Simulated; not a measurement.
Records of electronic-structure calculations.

### How much does Ir in Ru(0001), 2x2 scatter?

The cell holds 64 atoms: 63 Ru and 1 Ir. Cell: a = 5.412 Å, b = 5.412 Å, c = 34.255 Å, α = 90.0°, β = 90.0°, γ = 120.0°. It derives from Ru. Regions: lead, 40 atoms (40 Ru); scattering region, 24 atoms (23 Ru and 1 Ir). The structure is stacked along c, and the current runs across the ab planes.

| Property | Result |
| --- | --- |
| method | plane-wave DFT, PBE, PAW files; relaxation with the lead's layers held; PAW set soft_1 (and 2 further levels or steps) |
| program | unnamed code |
| settings of one run | cutoff 420 eV, 5×5×1 k-mesh, Fermi-Dirac occupations, smearing width 0.1 eV, face Ru(0001), defect Ir, site substitutional, lateral cell 2x2, PAW set soft 1 |
| cost | 3 runs, 18 min in all on 4 threads of Intel Xeon Platinum 8175M at 2.50GHz (Skylake/Cascade Lake), shared host (the runs of this entry) |
| notes | This run has no spin polarisation although its electron count is odd. The program’s warnings: symmetry narrowed by constraints. Spin-orbit coupling is left out, which matters for Ir. |
| share of channels that pass, rigid | 0.933 |
| area resistance, rigid | 0.0399 fΩ m² |
| resistivity per at.% from the area resistance, times 3/4, rigid | 0.559 µΩ cm |
| share of channels that pass, relaxed | 0.939 |
| area resistance, relaxed | 0.0385 fΩ m² |
| resistivity per at.% from the area resistance, times 3/4, relaxed | 0.539 µΩ cm |

The plane of defects adds 0.038 fΩ m². Scaled to one atomic per cent that is 0.72 µΩ cm as it stands and 0.54 with the factor 3/4 for isotropic scattering on a spherical Fermi surface. These are rough estimates of the dilute value, not bounds. One Ir in each 2x2 cell reflects 6.1 % of the lead's channels.

[Hosts, paths, dates, database ids (printed as entryN), source tags and the programs' standing remarks are cut or masked in the printed files.]
